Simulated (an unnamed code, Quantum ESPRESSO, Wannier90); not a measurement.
# Ballistic channels from Wannier functions: straight In chain, spacing 2.95 Å, part 2 of 5

Wanted: localised orbitals and the quantum conductance of this wire: straight In chain, spacing 2.95 Å.

Quantum ESPRESSO 7.5 and Wannier90 3.1.0; plane-wave DFT, PBE, GBRV ultrasoft pseudopotentials; cross-check by the unnamed code with PAW datasets.

So far. Step 2 (Self-consistent run): The run needed 13 iterations to bring the estimated error under 1e-07 Ry.

### Step 4. Neighbour list from wannier90 -pp

Level of this step: maximally localised Wannier functions and ballistic conductance; plane-wave DFT, PBE, GBRV ultrasoft pseudopotentials (Wannier90).

The .win file sets projections and windows: states in the frozen window are kept exactly, the outer window gives room to disentangle.

File wan.win:

```
num_wann = 4
num_bands = 16
num_iter = 200
num_print_cycles = 20
conv_tol = 1e-8
conv_window = 5
guiding_centres = true
dis_num_iter = 1500
dis_conv_tol = 1e-8
dis_win_min = -12.5107
dis_win_max = 7.4893
dis_froz_max = -0.0107
search_shells = 120
fermi_energy = -1.5107

transport = true
transport_mode = bulk
one_dim_axis = z
dist_cutoff = 17.6
dist_cutoff_mode = one_dim
tran_win_min = -4.0
tran_win_max = 2.0
tran_energy_step = 0.02

bands_plot = true
bands_num_points = 96
begin kpoint_path
G 0.0 0.0 0.0 Z 0.0 0.0 0.5
end kpoint_path

begin projections
In:s;p
end projections

begin unit_cell_cart
ang
  8.0000000000 0.0000000000 0.0000000000
  0.0000000000 8.0000000000 0.0000000000
  0.0000000000 0.0000000000 2.9500000000
end unit_cell_cart

begin atoms_frac
  In 0.0000000000 0.0000000000 0.0000000000
end atoms_frac

mp_grid = 1 1 12
begin kpoints
  0.0 0.0 0.0000000000
  0.0 0.0 0.0833333333
  0.0 0.0 0.1666666667
  0.0 0.0 0.2500000000
  0.0 0.0 0.3333333333
  0.0 0.0 0.4166666667
  0.0 0.0 0.5000000000
  0.0 0.0 0.5833333333
  0.0 0.0 0.6666666667
  0.0 0.0 0.7500000000
  0.0 0.0 0.8333333333
  0.0 0.0 0.9166666667
end kpoints
```

Command:

```sh
$ OMP_NUM_THREADS=1 wannier90.x -pp wan > wan.pp.log
```

What it wrote:

```text
+---------------------------------------------------+
             |                                                   |
             |                   WANNIER90                       |
             |                                                   |
             +---------------------------------------------------+
             |                                                   |
             |        Welcome to the Maximally-Localized         |
             |        Generalized Wannier Functions code         |
             |                             |
             |                                                   |
             |                                                   |
             |  Wannier90 Developer Group:                       |
             |    Giovanni Pizzi    (EPFL)                       |
             |    Valerio Vitale    (Cambridge)                  |
             |    David Vanderbilt  (Rutgers University)         |
             |    Nicola Marzari    (EPFL)                       |
             |    Ivo Souza         (Universidad del Pais Vasco) |
             |    Arash A. Mostofi  (Imperial College London)    |
             |    Jonathan R. Yates (University of Oxford)       |
             |                                                   |
             |  For the full list of Wannier90 3.x authors,      |
             |  please check the code documentation and the      |
             |  README on the GitHub page of the code            |
             |                                                   |
             |                                                   |
             |  Please cite                                      |
             |                                                   |
             |  [ref] "Wannier90 as a community code:            |
             |        new features and applications",            |
             |        G. Pizzi et al., J. Phys. Cond. Matt. 32,  |
             |        165902 (2020).                             |
             |            |
             |                                                   |
             |  in any publications arising from the use of      |
             |  this code. For the method please cite            |
             |                                                   |
             |  [ref] "Maximally Localized Generalised Wannier   |
             |         Functions for Composite Energy Bands"     |
             |         N. Marzari and D. Vanderbilt              |
             |         Phys. Rev. B 56 12847 (1997)              |
             |                                                   |
             |  [ref] "Maximally Localized Wannier Functions     |
             |         for Entangled Energy Bands"               |
             |         I. Souza, N. Marzari and D. Vanderbilt    |
             |         Phys. Rev. B 65 035109 (2001)             |
             |                                                   |
             |                                                   |
             | Copyright (c) 1996-2020                           |
             |        The Wannier90 Developer Group and          |
             |        individual contributors                    |
             |                                                   |
             |      Release: 3.1.0        5th March    2020      |
             |                                                   |
             | This program is free software; you can            |
             | redistribute it and/or modify it under the terms  |
             | of the GNU General Public License as published by |
             | the Free Software Foundation; either version 2 of |
             | the License, or (at your option) any later version|
             |                                                   |
             | This program is distributed in the hope that it   |
             | will be useful, but WITHOUT ANY WARRANTY; without |
             | even the implied warranty of MERCHANTABILITY or   |
             | FITNESS FOR A PARTICULAR PURPOSE. See the GNU     |
             | General Public License for more details.          |
             |                                                   |
             | You should have received a copy of the GNU General|
             | Public License along with this program; if not,   |
             | write to the Free Software Foundation, Inc.,      |
             | 675 Mass Ave, Cambridge, MA 02139, USA.           |
             |                                                   |
             +---------------------------------------------------+
[date or host left out]
             +---------------------------------------------------+

 ******************************************************************************
 * -> Using CODATA 2006 constant values                                       *
 *    (                      *
 * -> Using Bohr value from CODATA                                            *
 ******************************************************************************

 Running in serial (with parallel executable)

                                    ------
                                    SYSTEM
                                    ------

                              Lattice Vectors (Ang)
                    a_1     8.000000   0.000000   0.000000
                    a_2     0.000000   8.000000   0.000000
                    a_3     0.000000   0.000000   2.950000

                   Unit Cell Volume:     188.80000  (Ang^3)

                        Reciprocal-Space Vectors (Ang^-1)
                    b_1     0.785398   0.000000   0.000000
                    b_2     0.000000   0.785398   0.000000
                    b_3     0.000000   0.000000   2.129893

 *----------------------------------------------------------------------------*
 |   Site       Fractional Coordinate          Cartesian Coordinate (Ang)     |
 +----------------------------------------------------------------------------+
 | In   1   0.00000   0.00000   0.00000   |    0.00000   0.00000   0.00000    |
 *----------------------------------------------------------------------------*
                                ------------
                                K-POINT GRID
                                ------------

             Grid size =  1 x  1 x 12      Total points =   12

 *---------------------------------- MAIN ------------------------------------*
 |  Number of Wannier Functions               :                 4             |
 |  Number of Objective Wannier Functions     :                 4             |
[...]
|  Write on-site energies <0n|H|0n> to file  :                 F             |
 |  Use guiding centre to control phases      :                 T             |
 |  Use phases for initial projections        :                 F             |
 |  Iterations before starting guiding centres:                 0             |
 |  Iterations between using guiding centres  :                 1             |
 *----------------------------------------------------------------------------*
 *------------------------------- DISENTANGLE --------------------------------*
 |  Using band disentanglement                :                 T             |
 |  Total number of iterations                :              1500             |
 |  Mixing ratio                              :             0.500             |
 |  Convergence tolerence                     :         1.000E-08             |
 |  Convergence window                        :                 3             |
 *----------------------------------------------------------------------------*
 *-------------------------------- PLOTTING ----------------------------------*
 |  Plotting interpolated bandstructure       :                 T             |
 |   Number of K-path sections                :                 1             |
 |   Divisions along first K-path section     :                96             |
 |   Output format                            :           gnuplot             |
 |   Output mode                              :               s-k             |
 *----------------------------------------------------------------------------*
 |   K-space path sections:                                                   |
 |    From: G       0.000  0.000  0.000     To: Z       0.000  0.000  0.500   |
 *----------------------------------------------------------------------------*
 *------------------------------- TRANSPORT ----------------------------------*
 |  Transport mode                            :              bulk             |
 |   Hamiltonian from external files          :                 F             |
 |   System extended in                       :                 z             |
 |   Centre of the unit cell to which WF are translated (fract. coords):      |
 |                                       0.000000,    0.000000,    0.000000   |
 |  Fermi energy (eV)                         :            -1.511             |
 *----------------------------------------------------------------------------*

 *---------------------------------- K-MESH ----------------------------------*
 +----------------------------------------------------------------------------+
 |                    Distance to Nearest-Neighbour Shells                    |
 |                    ------------------------------------                    |
 |          Shell             Distance (Ang^-1)          Multiplicity         |
 |          -----             -----------------          ------------         |
 |             1                   0.177491                      2            |
 |             2                   0.354982                      2            |
 |             3                   0.532473                      2            |
 |             4                   0.709964                      2            |
 |             5                   0.785398                      4            |
 |             6                   0.805204                      8            |
 |             7                   0.861895                      8            |
 |             8                   0.887456                      2            |
 |             9                   0.948883                      8            |
 |            10                   1.058726                      8            |
 |            11                   1.064947                      2            |
 |            12                   1.110721                      4            |
 |            13                   1.124813                      8            |
 |            14                   1.166067                      8            |
 |            15                   1.185085                      8            |
 |            16                   1.231758                      8            |
[...]
|           113                   2.946463                      8            |
 |           114                   2.949909                      8            |
 |           115                   2.953008                     16            |
 |           116                   2.957478                      8            |
 |           117                   2.967597                     16            |
 |           118                   3.017349                      2            |
 |           119                   3.025420                     16            |
 |           120                   3.042837                     16            |
 +----------------------------------------------------------------------------+
 | The b-vectors are chosen automatically                                     |
 | The following shells are used:   1,  5                                     |
 +----------------------------------------------------------------------------+
 |                        Shell   # Nearest-Neighbours                        |
 |                        -----   --------------------                        |
 |                          1               2                                 |
 |                          5               4                                 |
 +----------------------------------------------------------------------------+
 | Completeness relation is fully satisfied [Eq. (B1), PRB 56, 12847 (1997)]  |
 +----------------------------------------------------------------------------+
 |                  b_k Vectors (Ang^-1) and Weights (Ang^2)                  |
 |                  ----------------------------------------                  |
 |            No.         b_k(x)      b_k(y)      b_k(z)        w_b           |
 |            ---        --------------------------------     --------        |
 |             1         0.000000    0.000000    0.177491    15.871457        |
 |             2         0.000000    0.000000   -0.177491    15.871457        |
 |             3         0.785398    0.000000    0.000000     0.810569        |
 |             4         0.000000    0.785398    0.000000     0.810569        |
 |             5         0.000000   -0.785398    0.000000     0.810569        |
 |             6        -0.785398    0.000000    0.000000     0.810569        |
 +----------------------------------------------------------------------------+
 |                           b_k Directions (Ang^-1)                          |
 |                           -----------------------                          |
 |            No.           x           y           z                         |
 |            ---        --------------------------------                     |
 |             1         0.000000    0.000000    0.177491                     |
 |             2         0.785398    0.000000    0.000000                     |
 |             3         0.000000    0.785398    0.000000                     |
 +----------------------------------------------------------------------------+

 *============================================================================*

 Starting a new Wannier90 calculation ...

 Exiting... wan.nnkp written.
```

### Step 5. Overlaps and projections

pw2wannier90.x computes the overlaps between neighbouring k-points and the projections.

File wan.p2w.in:

```
&inputpp
  prefix = 'nscf'
  outdir = './out'
  seedname = 'wan'
  write_mmn = .true.
  write_amn = .true.
  write_unk = .false.
/
```

Command:

```sh
$ OMP_NUM_THREADS=1 mpirun -n 2 pw2wannier90.x -in wan.p2w.in > wan.p2w.out
```

What it wrote:

```text
[banner, memory and clock lines left out]
Program PW2WANNIER v.7.5 starts

          URL

     Reading nscf_save data

     ./out/nscf.save/

     IMPORTANT: XC functional enforced from input :
     Exchange-correlation= PBE
                           (   1   4   3   4   0   0   0)
     Any further DFT definition will be discarded
     Please, verify this is what you really want

     Check: negative core charge=   -0.000001

     negative rho (up, down):  9.138E-04 0.000E+00
     Reading collected, re-writing distributed wavefunctions

      Spin CASE ( default = unpolarized )

  Wannier mode is: standalone

  -----------------
  *** Reading nnkp
  -----------------

  Checking info from wannier.nnkp file

  - Real lattice is ok
  - Reciprocal lattice is ok
  - K-points are ok
  - Number of wannier functions is ok (  4)
  - All guiding functions are given

  Projections:
    0.000000    0.000000    0.000000  0  1  1    1.000000
    0.000000    0.000000    0.000000  1  1  1    1.000000
    0.000000    0.000000    0.000000  1  2  1    1.000000
    0.000000    0.000000    0.000000  1  3  1    1.000000

  Reading data about k-point neighbours

  All neighbours are found

  Opening pp-files

  *** Compute  A projections

  Number of local k points =       12
       1       2       3       4       5       6       7       8       9      10
      11      12
  AMN calculated

  ---------------
  *** Compute  M
  ---------------

  Number of local k points =       12
       1       2       3       4       5       6       7       8       9      10
      11      12
  MMN calculated

  *** Orbital terms are not computed

  *** SHC terms are not computed

  ----------------
  *** Write bands
  ----------------

  *** Plot info is not printed

  *** Parity info is not printed

  ------------
  *** Stop pp
  ------------

     Internal routines:
```

[end of part 2 of 5]

[Logs are printed without paths, hosts, clocks, repeated set-up lines and the standing remarks that a program may print on its own settings, such as how far it seeks lower states.]

[Hosts, paths, dates, database ids (printed as entryN), source tags and the programs' standing remarks are cut or masked in the printed files.]

[Maps of the electrostatic potential energy from the unnamed code leave out the sawtooth potential of an applied field or a dipole correction, so their vacuum need not be flat; planar profiles and work functions include it.]
